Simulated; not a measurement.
**Sn wire along [110], 36 atoms a period, H-terminated: bands by functional and under strain**

What gap, if any, does the Sn wire along [110], 36 atoms a period, H-terminated have, and how does it change with the functional and under strain?

Method: DFT PBE, plane waves, PAW; relaxation of a wire's period; PAW set soft_1, in the first sound run; inputs show where later runs differ.

## (1) Set-up

The cell holds 56 atoms: 36 Sn and 20 H. Its edges and angles: a = 27.108 Å, b = 26.116 Å, c = 4.702 Å, α = 90.0°, β = 90.0°, γ = 90.0°. Vacuum lies along a and b. The structure's axis is c.

## (2) Relaxing the period

Band widths follow the bond lengths, so the wire is relaxed first. The atoms and the third cell vector are free; the box across stays fixed as vacuum. A Fermi-Dirac smearing is set since the result may be a metal. The pressure printed is a third of the stress's trace over the whole box, vacuum included; only the stress along the axis is relaxed.

input.yaml reads:

```yaml
crystal:
  lattice:
    - [27.108, 0.0, 0.0]
    - [0.0, 26.116, 0.0]
    - [0.0, 0.0, 4.7022600949]
  atoms:
    - { symbol: Sn, position: [0.162695993, 0.545006479, 0.0] }
    - { symbol: H, position: [0.186752988, 0.689745301, 0.0] }
    - { symbol: Sn, position: [0.224024752, 0.635032901, 0.0] }
    - { symbol: Sn, position: [0.224024752, 0.454980057, 0.0] }
    - { symbol: Sn, position: [0.408011029, 0.545006479, 0.0] }
    - { symbol: Sn, position: [0.408011029, 0.725059324, 0.0] }
    - { symbol: H, position: [0.432068024, 0.869798145, 0.0] }
    - { symbol: Sn, position: [0.469339788, 0.635032901, 0.0] }
    - { symbol: Sn, position: [0.469339788, 0.454980057, 0.0] }
    - { symbol: Sn, position: [0.469339788, 0.815085746, 0.0] }
    - { symbol: Sn, position: [0.653326065, 0.545006479, 0.0] }
    - { symbol: Sn, position: [0.653326065, 0.725059324, 0.0] }
    - { symbol: H, position: [0.690597829, 0.779771723, 0.0] }
    - { symbol: Sn, position: [0.714654824, 0.635032901, 0.0] }
    - { symbol: Sn, position: [0.714654824, 0.454980057, 0.0] }
    - { symbol: H, position: [0.248081747, 0.274927212, 0.196131437] }
    - { symbol: H, position: [0.874584106, 0.545006479, 0.196131437] }
    - { symbol: H, position: [0.125424229, 0.545006479, 0.303868563] }
    - { symbol: H, position: [0.751926588, 0.274927212, 0.303868563] }
    - { symbol: Sn, position: [0.285353511, 0.274927212, 0.5] }
    - { symbol: Sn, position: [0.285353511, 0.635032901, 0.5] }
    - { symbol: Sn, position: [0.285353511, 0.454980057, 0.5] }
    - { symbol: H, position: [0.309410506, 0.13018839, 0.5] }
    - { symbol: H, position: [0.309410506, 0.779771723, 0.5] }
    - { symbol: Sn, position: [0.34668227, 0.184900789, 0.5] }
    - { symbol: Sn, position: [0.34668227, 0.364953634, 0.5] }
    - { symbol: Sn, position: [0.34668227, 0.545006479, 0.5] }
    - { symbol: Sn, position: [0.34668227, 0.725059324, 0.5] }
    - { symbol: Sn, position: [0.530668547, 0.274927212, 0.5] }
    - { symbol: Sn, position: [0.530668547, 0.635032901, 0.5] }
    - { symbol: Sn, position: [0.530668547, 0.454980057, 0.5] }
    - { symbol: Sn, position: [0.530668547, 0.815085746, 0.5] }
    - { symbol: H, position: [0.554725542, 0.13018839, 0.5] }
    - { symbol: H, position: [0.567940311, 0.869798145, 0.5] }
    - { symbol: Sn, position: [0.591997306, 0.184900789, 0.5] }
    - { symbol: Sn, position: [0.591997306, 0.364953634, 0.5] }
    - { symbol: Sn, position: [0.591997306, 0.545006479, 0.5] }
    - { symbol: Sn, position: [0.591997306, 0.725059324, 0.5] }
    - { symbol: Sn, position: [0.775983583, 0.635032901, 0.5] }
    - { symbol: Sn, position: [0.775983583, 0.454980057, 0.5] }
    - { symbol: H, position: [0.813255347, 0.689745301, 0.5] }
    - { symbol: H, position: [0.813255347, 0.400267657, 0.5] }
    - { symbol: Sn, position: [0.837312342, 0.545006479, 0.5] }
    - { symbol: H, position: [0.125424229, 0.545006479, 0.696131437] }
    - { symbol: H, position: [0.751926588, 0.274927212, 0.696131437] }
    - { symbol: H, position: [0.248081747, 0.274927212, 0.803868563] }
    - { symbol: H, position: [0.874584106, 0.545006479, 0.803868563] }
    - { symbol: H, position: [0.186752988, 0.400267657, 0.0] }
    - { symbol: Sn, position: [0.408011029, 0.184900789, 0.0] }
    - { symbol: Sn, position: [0.408011029, 0.364953634, 0.0] }
    - { symbol: H, position: [0.445282793, 0.13018839, 0.0] }
    - { symbol: Sn, position: [0.469339788, 0.274927212, 0.0] }
    - { symbol: Sn, position: [0.653326065, 0.184900789, 0.0] }
    - { symbol: Sn, position: [0.653326065, 0.364953634, 0.0] }
    - { symbol: H, position: [0.690597829, 0.13018839, 0.0] }
    - { symbol: Sn, position: [0.714654824, 0.274927212, 0.0] }
kpoints:
  mp_grid: { grid: [1, 1, 18] }
scf:
  occupations: { method: fermi_dirac, width: 0.05 }
hamiltonian:
  xc: pbe
  pseudopotentials: { kind: paw, paw: { folder: soft_1 } }
relax:
  cell: { fix: [a, b, alpha, beta, gamma] }
  max_steps: 45
  f_tol: 0.03
```

Command:

```bash
$ dft run input.yaml --threads 16 --pin off --max-ram 61440MiB --backend cuda --events-out ev --progress --plain --runs-dir out --max-vram 78GiB
```

Numbers of over 12 decimals in the logs are rounded to 6 here.

Log:

```text
Engine: dft, aarch64-unknown-linux-gnu
Pseudopotentials: kind: paw
Pseudopotential: Sn, paw, valence charge 14, recommended cutoff 420 eV (normal), soft_1/Sn.paw
Pseudopotential: H, paw, valence charge 1, recommended cutoff 420 eV (normal), soft_1/H.paw
Functional definition: PBE
  parameter kappa = 0.804
  parameter beta = 0.066725
  exchange = pbe_x(kappa = kappa, mu = beta*pi^2/3)
  correlation = pbe_c(beta = beta)
[...]
Crystal: 56 atoms, lattice volume = 3328.977 Å³
Basis set: ecut = 420 eV, 64967 PW (Γ), exchange–correlation on 384×360×64 points (8 copies of the dense FFT grid, shifted against one another)
Bands: 318, of which v1, the nominal top of the filled ones, is band 262 counted from 1 (261 counted from 0)
Symmetry: 4 space group operations
Space group: Pma2 (ITA 28), of the structure as read, at distance tolerance 1.5e-4 Å
k-points: 10 of 18
Non-local potential: Sn, projectors of the file, l = 0: 2, l = 1: 2, l = 2: 2, l = 3: 1
Non-local potential: H, projectors of the file, l = 0: 2, l = 1: 1
PAW form: soft (Blöchl's): semilocal exchange-correlation on the pseudo side does not see the compensation charge
PAW one-centre angular grid: Sn, 590 points (default); XC on 64 Gauss nodes
PAW one-centre angular grid: H, 110 points (default); XC on 64 Gauss nodes
Initial density: superposition of atomic densities (neutral atoms: chi_scale 0, normalization atom)
Initial wavefunctions: pseudopotential atomic-orbital guess
[...]
Functional: x = pbe(κ = 0.804, μ = 0.219515), c = pbe(β = 0.066725)
SCF iter   1: F=—  HF=-217188.599111 eV  |F-HF|=—  |Δ(HF+E_count)|=         —  Δρ=2.51e-2  dr2=2.31e1  ethr=3.10e-3  ⟨swp⟩=6.7  Hψ=13091  notcnv=0  defer=160
preconditioner: auto → LDOS  [metal: Δε(μ)=0.038 eV  Ē_g=7.424 eV  σ=0.050 eV  W_gap=0.19  n_scr=478 (ndim 8)  ℏωp=8.2 eV  f_vac=0.512  D(μ)=1.12/eV (n_scr^D=4)  β→1.0]
SCF iter   2: F=—  HF=-217189.203292 eV  |F-HF|=—  |Δ(HF+E_count)|=   6.04e-1  Δρ=1.68e-2  dr2=3.66e1  ethr=3.10e-3  ⟨swp⟩=3.7  Hψ=5590  notcnv=0  defer=437
preconditioner: auto → Resta (q_TF=auto, 2.005 Å⁻¹)  ε∞=2.3  [insulator: Δε(μ)=0.385 eV  Ē_g=7.164 eV  σ=0.050 eV  W_gap=0.96  n_scr=478 (ndim 8)  ℏωp=8.2 eV  f_vac=0.546  D(μ)=0.16/eV (n_scr^D=0)  ε∞_Penn≈2.3  vacuum switching on, ρ_ref=3.7e-3 e/Å³  β→0.5]
SCF iter   3: F=—  HF=-217183.303076 eV  |F-HF|=—  |Δ(HF+E_count)|=    5.90e0  Δρ=5.18e-3  dr2=5.28e0  ethr=3.10e-3  ⟨swp⟩=3.0  Hψ=4620  notcnv=0  defer=377
[...]
SCF iter  14: F=-217182.739108 eV  HF=-217182.739108 eV  |F-HF|=2.81e-8  |Δ(HF+E_count)|=   1.73e-7  Δρ=5.55e-7  dr2=6.98e-8  ethr=1.91e-11  ⟨swp⟩=5.0  Hψ=9480  notcnv=0
SCF 1 converged in 14 iterations: F = -217182.739108 eV  dr2 = 6.98e-8
  greatest PAW one-centre occupation: 0.991 electrons in one spin orbital (limit 2), on the Sn atom at site 42 (counted from 0), in its partial waves of l = 2
relax step   1: F+E_penalty+E_count = -217182.73910801 eV  Δ(F+E_penalty+E_count) = +0.000e0 eV  max|allowed force component| = 2.013e-1 eV/Å  Δτ_max = 0.0000 Å  P = -0.254 GPa  Ω = 3328.977 Å³  fix = [a, b, alpha, beta, gamma]  reactions: a -0.313, b -0.361 GPa  (14 SCF iters, dr2 threshold 1.00e-7 eV, accepted)
[...]
Crystal: 56 atoms, lattice volume = 3346.115 Å³
Basis set: ecut = 420 eV, 65299 PW (Γ), exchange–correlation on 384×360×64 points (8 copies of the dense FFT grid, shifted against one another)
[...]
iter 1 solved again at ethr=2.01e-4 eV; its pass at ethr=3.10e-3 eV (dr2=1.06e0 eV) is discarded
[...]
SCF iter  11: F=-217182.251425 eV  HF=-217182.251425 eV  |F-HF|=5.47e-8  |Δ(HF+E_count)|=   3.24e-7  Δρ=2.81e-6  dr2=3.79e-7  ethr=4.83e-10  ⟨swp⟩=3.1  Hψ=9783  notcnv=0
SCF 2 converged in 11 iterations: F = -217182.251425 eV  dr2 = 3.79e-7
  greatest PAW one-centre occupation: 0.991 electrons in one spin orbital (limit 2), on the Sn atom at site 36 (counted from 0), in its partial waves of l = 2
relax step   2: F+E_penalty+E_count = -217182.25142486 eV  Δ(F+E_penalty+E_count) = +4.877e-1 eV  max|allowed force component| = 1.012e0 eV/Å  Δτ_max = 0.1948 Å  P = +0.294 GPa  Ω = 3346.115 Å³  energy of the carried Pulay correction = -1.250e-3 eV  fix = [a, b, alpha, beta, gamma]  (11 SCF iters, dr2 threshold 2.53e-6 eV, rejected (line search))
[...]
relax step   3: F+E_penalty+E_count = -217182.87130463 eV  Δ(F+E_penalty+E_count) = -1.322e-1 eV  max|allowed force component| = 7.523e-2 eV/Å  Δτ_max = 0.0814 Å  P = -0.065 GPa  Ω = 3347.913 Å³  energy of the carried Pulay correction = -1.381e-3 eV  fix = [a, b, alpha, beta, gamma]  reactions: a -0.081, b -0.101 GPa  (16 SCF iters, accepted)
[...]
relax step   4: F+E_penalty+E_count = -217182.87719499 eV  Δ(F+E_penalty+E_count) = -5.890e-3 eV  max|allowed force component| = 1.155e-2 eV/Å  Δτ_max = 0.0252 Å  P = -0.019 GPa  Ω = 3348.575 Å³  energy of the carried Pulay correction = -1.429e-3 eV  fix = [a, b, alpha, beta, gamma]  reactions: a -0.023, b -0.012 GPa  (9 SCF iters, dr2 threshold 3.54e-7 eV, accepted)
[...]
relax step   5: F+E_penalty+E_count = -217182.87871108 eV  Δ(F+E_penalty+E_count) = -1.516e-3 eV  max|allowed force component| = 1.155e-2 eV/Å  Δτ_max = 0.0000 Å  P = -0.018 GPa  Ω = 3348.575 Å³  fix = [a, b, alpha, beta, gamma]  reactions: a -0.022, b -0.012 GPa  stress off target by 1.98e-2 GPa on what of the cell is left free  SCF on the basis re-selected at this cell (its energy is not comparable with the rows above)  (8 SCF iters)
[...]
- [27.108, 0.0, 0.0]
    - [0.0, 26.116, 0.0]
    - [0.0, 0.0, 4.729942]
  atoms:
    - { symbol: Sn, position: [0.164930, 0.544811, 0] }
    - { symbol: H, position: [0.189404, 0.687639, 0] }
    - { symbol: Sn, position: [0.226261, 0.632907, 0] }
    - { symbol: Sn, position: [0.226479, 0.456847, 0] }
    - { symbol: Sn, position: [0.408148, 0.545024, 0] }
    - { symbol: Sn, position: [0.408507, 0.724395, 0] }
    - { symbol: H, position: [0.433224, 0.867171, 0] }
    - { symbol: Sn, position: [0.469517, 0.634803, 0] }
    - { symbol: Sn, position: [0.469518, 0.455218, 0] }
    - { symbol: Sn, position: [0.470493, 0.812737, 0] }
    - { symbol: Sn, position: [0.652779, 0.544936, 0] }
    - { symbol: Sn, position: [0.651368, 0.722550, 0] }
    - { symbol: H, position: [0.688641, 0.777069, 0] }
    - { symbol: Sn, position: [0.713911, 0.634462, 0] }
    - { symbol: Sn, position: [0.713599, 0.455092, 0] }
    - { symbol: H, position: [0.249819, 0.275315, 0.206490] }
    - { symbol: H, position: [0.873136, 0.544785, 0.205797] }
    - { symbol: H, position: [0.126873, 0.544785, 0.294203] }
    - { symbol: H, position: [0.750189, 0.275315, 0.293510] }
    - { symbol: Sn, position: [0.287980, 0.275301, 0.500000] }
    - { symbol: Sn, position: [0.286097, 0.634462, 0.500000] }
    - { symbol: Sn, position: [0.286409, 0.455092, 0.500000] }
    - { symbol: H, position: [0.311302, 0.132486, 0.500000] }
    - { symbol: H, position: [0.311368, 0.777069, 0.500000] }
    - { symbol: Sn, position: [0.348533, 0.186891, 0.500000] }
    - { symbol: Sn, position: [0.347524, 0.365357, 0.500000] }
    - { symbol: Sn, position: [0.347229, 0.544936, 0.500000] }
    - { symbol: Sn, position: [0.348640, 0.722550, 0.500000] }
    - { symbol: Sn, position: [0.530386, 0.275720, 0.500000] }
    - { symbol: Sn, position: [0.530491, 0.634803, 0.500000] }
    - { symbol: Sn, position: [0.530490, 0.455218, 0.500000] }
    - { symbol: Sn, position: [0.529515, 0.812737, 0.500000] }
    - { symbol: H, position: [0.555665, 0.133008, 0.500000] }
    - { symbol: H, position: [0.566784, 0.867171, 0.500000] }
    - { symbol: Sn, position: [0.592724, 0.187481, 0.500000] }
    - { symbol: Sn, position: [0.591664, 0.365449, 0.500000] }
    - { symbol: Sn, position: [0.591860, 0.545024, 0.500000] }
    - { symbol: Sn, position: [0.591501, 0.724395, 0.500000] }
    - { symbol: Sn, position: [0.773747, 0.632907, 0.500000] }
    - { symbol: Sn, position: [0.773530, 0.456847, 0.500000] }
    - { symbol: H, position: [0.810604, 0.687639, 0.500000] }
    - { symbol: H, position: [0.810385, 0.402101, 0.500000] }
    - { symbol: Sn, position: [0.835079, 0.544811, 0.500000] }
    - { symbol: H, position: [0.126873, 0.544785, 0.705797] }
    - { symbol: H, position: [0.750189, 0.275315, 0.706490] }
    - { symbol: H, position: [0.249819, 0.275315, 0.793510] }
    - { symbol: H, position: [0.873136, 0.544785, 0.794203] }
    - { symbol: H, position: [0.189624, 0.402101, 0] }
    - { symbol: Sn, position: [0.407284, 0.187481, 0] }
    - { symbol: Sn, position: [0.408344, 0.365449, 0] }
    - { symbol: H, position: [0.444343, 0.133008, 0] }
    - { symbol: Sn, position: [0.469623, 0.275720, 0] }
    - { symbol: Sn, position: [0.651475, 0.186891, 0] }
    - { symbol: Sn, position: [0.652484, 0.365357, 0] }
    - { symbol: H, position: [0.688707, 0.132486, 0] }
    - { symbol: Sn, position: [0.712028, 0.275301, 0] }
```

Elapsed: 24 s, on 1 × NVIDIA GB200 with 16 threads of Arm Neoverse V2, shared host; peak memory 1.9 GiB.

The steps of the relaxation:

| step | energy less that of the first step (eV) | largest force component (eV/Å) | pressure (GPa) | volume (Å³) |
| --- | --- | --- | --- | --- |
| 1 | 0.0000 | 0.2013 | -0.25 | 3328.98 |
| 2 | 0.4877 | 1.0115 | 0.29 | 3346.11 |
| 3 | -0.1322 | 0.0752 | -0.06 | 3347.91 |
| 4 | -0.1381 | 0.0115 | -0.02 | 3348.57 |
| 5 | -0.1396 | 0.0115 | -0.02 | 3348.57 |

Relaxation step 2 was tried and not accepted.

Forces are held to the 4 operations that the run works with; a distortion that breaks them can't arise in this run.

| cell as run | before | after | change |
| --- | --- | --- | --- |
| c (Å) | 4.702 | 4.730 | +0.6 % |

The atoms that moved most (Å, along periodic axes as changes of fractional coordinates times the final cell, across vacuum about the mean position):

| atom | dx | dy | dz | length |
| --- | --- | --- | --- | --- |
| H42 | -0.078 | 0.048 | 0.000 | 0.091 |
| H48 | 0.078 | 0.048 | 0.000 | 0.091 |
| H41 | -0.072 | -0.055 | 0.000 | 0.091 |
| H2 | 0.072 | -0.055 | 0.000 | 0.091 |
| H13 | -0.053 | -0.071 | 0.000 | 0.088 |
| H24 | 0.053 | -0.071 | 0.000 | 0.088 |
| Sn28 | 0.053 | -0.066 | 0.000 | 0.084 |
| Sn12 | -0.053 | -0.066 | 0.000 | 0.084 |

Numbers from this step:

| Property | Result |
| --- | --- |
| energy at zero smearing | -217182.8781 eV |
| cell length along the wire | 4.730 Å |

The cell's length comes to 4.730 Å with spin left out.

## (3) The perfect wire

This step: DFT PBE, plane waves, PAW; bands of a perfect wire; PAW set soft_1.

At the relaxed period the bands are computed along the axis; those that cross an energy going forward count the channels that a perfect wire would open there.

input.yaml reads:

```yaml
crystal:
  lattice:
    - [27.108, 0.0, 0.0]
    - [0.0, 26.116, 0.0]
    - [0.0, 0.0, 4.7299423904]
  atoms:
    - { symbol: Sn, position: [0.164929712, 0.544811067, 0.0] }
    - { symbol: H, position: [0.189403904, 0.687638877, 0.0] }
    - { symbol: Sn, position: [0.226261024, 0.632906552, 0.0] }
    - { symbol: Sn, position: [0.226478608, 0.456847052, 0.0] }
    - { symbol: Sn, position: [0.408147905, 0.545024255, 0.0] }
    - { symbol: Sn, position: [0.408507437, 0.724394779, 0.0] }
    - { symbol: H, position: [0.433224319, 0.867171275, 0.0] }
    - { symbol: Sn, position: [0.469517282, 0.634802772, 0.0] }
    - { symbol: Sn, position: [0.469518235, 0.455217808, 0.0] }
    - { symbol: Sn, position: [0.470493016, 0.812736792, 0.0] }
    - { symbol: Sn, position: [0.652778852, 0.544935924, 0.0] }
    - { symbol: Sn, position: [0.651368039, 0.722549546, 0.0] }
    - { symbol: H, position: [0.688640707, 0.777068772, 0.0] }
    - { symbol: Sn, position: [0.713911006, 0.634462375, 0.0] }
    - { symbol: Sn, position: [0.713598849, 0.45509204, 0.0] }
    - { symbol: H, position: [0.249819052, 0.275314718, 0.206489535] }
    - { symbol: H, position: [0.873135712, 0.544785472, 0.20579737] }
    - { symbol: H, position: [0.126872623, 0.544785472, 0.29420263] }
    - { symbol: H, position: [0.750189283, 0.275314718, 0.293510465] }
    - { symbol: Sn, position: [0.287979865, 0.275300559, 0.5] }
    - { symbol: Sn, position: [0.286097329, 0.634462375, 0.5] }
    - { symbol: Sn, position: [0.286409486, 0.45509204, 0.5] }
    - { symbol: H, position: [0.311301691, 0.132486154, 0.5] }
    - { symbol: H, position: [0.311367628, 0.777068772, 0.5] }
    - { symbol: Sn, position: [0.348533221, 0.186890677, 0.5] }
    - { symbol: Sn, position: [0.347524301, 0.365356791, 0.5] }
    - { symbol: Sn, position: [0.347229483, 0.544935924, 0.5] }
    - { symbol: Sn, position: [0.348640296, 0.722549546, 0.5] }
    - { symbol: Sn, position: [0.53038579, 0.275719758, 0.5] }
    - { symbol: Sn, position: [0.530491053, 0.634802772, 0.5] }
    - { symbol: Sn, position: [0.5304901, 0.455217808, 0.5] }
    - { symbol: Sn, position: [0.529515319, 0.812736792, 0.5] }
    - { symbol: H, position: [0.555665106, 0.133008023, 0.5] }
    - { symbol: H, position: [0.566784016, 0.867171275, 0.5] }
    - { symbol: Sn, position: [0.592724314, 0.187481478, 0.5] }
    - { symbol: Sn, position: [0.591664362, 0.365448647, 0.5] }
    - { symbol: Sn, position: [0.59186043, 0.545024255, 0.5] }
    - { symbol: Sn, position: [0.591500898, 0.724394779, 0.5] }
    - { symbol: Sn, position: [0.773747311, 0.632906552, 0.5] }
    - { symbol: Sn, position: [0.773529727, 0.456847052, 0.5] }
    - { symbol: H, position: [0.810604431, 0.687638877, 0.5] }
    - { symbol: H, position: [0.810384732, 0.402100606, 0.5] }
    - { symbol: Sn, position: [0.835078623, 0.544811067, 0.5] }
    - { symbol: H, position: [0.126872623, 0.544785472, 0.70579737] }
    - { symbol: H, position: [0.750189283, 0.275314718, 0.706489535] }
    - { symbol: H, position: [0.249819052, 0.275314718, 0.793510465] }
    - { symbol: H, position: [0.873135712, 0.544785472, 0.79420263] }
    - { symbol: H, position: [0.189623603, 0.402100606, 0.0] }
    - { symbol: Sn, position: [0.407284021, 0.187481478, 0.0] }
    - { symbol: Sn, position: [0.408343973, 0.365448647, 0.0] }
    - { symbol: H, position: [0.444343229, 0.133008023, 0.0] }
    - { symbol: Sn, position: [0.469622545, 0.275719758, 0.0] }
    - { symbol: Sn, position: [0.651475114, 0.186890677, 0.0] }
    - { symbol: Sn, position: [0.652484034, 0.365356791, 0.0] }
    - { symbol: H, position: [0.688706644, 0.132486154, 0.0] }
    - { symbol: Sn, position: [0.71202847, 0.275300559, 0.0] }
kpoints:
  mp_grid: { grid: [1, 1, 17] }
  band_path: { path: ["Γ", Z], npoints: 90 }
scf:
  occupations: { method: fermi_dirac, width: 0.05 }
hamiltonian:
  xc: pbe
  pseudopotentials: { kind: paw, paw: { folder: soft_1 } }
output:
  dos: { e_range: [-5, 4] }
  write_potential: true
  write_density: true
  volumetric_format: npy
```

Log:

```text
[...]
Crystal: 56 atoms, lattice volume = 3348.575 Å³
Basis set: ecut = 420 eV, 65343 PW (Γ)
Bands: 318, of which v1, the nominal top of the filled ones, is band 262 counted from 1 (261 counted from 0)
Symmetry: 4 space group operations
[...]
k-points: 9 of 17
[...]
SCF iter   1: F=—  HF=-217188.864590 eV  |F-HF|=—  |Δ(HF+E_count)|=         —  Δρ=2.54e-2  dr2=2.34e1  ethr=3.10e-3  ⟨swp⟩=6.4  Hψ=12481  notcnv=0  defer=136
[...]
SCF iter   6: F=—  HF=-217182.874891 eV  |F-HF|=—  |Δ(HF+E_count)|=   8.73e-3  Δρ=4.18e-4  dr2=3.50e-2  ethr=1.34e-5  ⟨swp⟩=2.6  Hψ=3139  notcnv=0  defer=357
[...]
SCF iter  12: F=—  HF=-217182.878500 eV  |F-HF|=—  |Δ(HF+E_count)|=   7.80e-6  Δρ=4.67e-6  dr2=1.42e-6  ethr=1.02e-9  ⟨swp⟩=2.0  Hψ=3246  notcnv=0  defer=357
[...]
SCF iter  14: F=-217182.878502 eV  HF=-217182.878502 eV  |F-HF|=9.72e-9  |Δ(HF+E_count)|=   2.07e-7  Δρ=5.83e-7  dr2=4.69e-8  ethr=1.91e-11  ⟨swp⟩=15.2  Hψ=11660  notcnv=0
SCF 1 converged in 14 iterations: F = -217182.878502 eV  dr2 = 4.69e-8
[...]
NSCF: frozen V_eff on 91 k-points
[...]
SCF converged after 14 iterations
[...]
```

Elapsed: 37 s, on 1 × NVIDIA GB200 with 16 threads; peak memory 4.7 GiB; 4.9 min of CPU time.

Numbers from this step:

| Property | Result |
| --- | --- |
| energy at zero smearing | -217182.8779 eV |
| band gap on the path through both edges | 0.3799 eV |

Electronic bands along the path, in eV, zero at the Fermi level; v1 is the highest filled band, c1 the lowest empty one:

| point | v4 | v3 | v2 | v1 | c1 | c2 | c3 | c4 |
| --- | --- | --- | --- | --- | --- | --- | --- | --- |
| Γ | -0.69 | -0.61 | -0.38 | -0.19 | 0.19 | 0.44 | 0.45 | 0.60 |
| halfway | -1.00 | -0.92 | -0.89 | -0.80 | 1.06 | 1.10 | 1.57 | 1.60 |
| Z | -1.33 | -1.33 | -1.27 | -1.27 | 0.83 | 0.83 | 1.39 | 1.39 |

The gap is 0.380 eV, with spin left out.

On this path the gap is direct, 0.38 eV, with the valence top at Γ and the conduction bottom at Γ.

(Part 1 of 2 ends here.)

[Logs are printed without paths, hosts, clocks, repeated set-up lines and the standing remarks that a program may print on its own settings, such as how far it seeks lower states.]

[Hosts, paths, dates, database ids (printed as entryN), source tags and the programs' standing remarks are cut or masked in the printed files.]
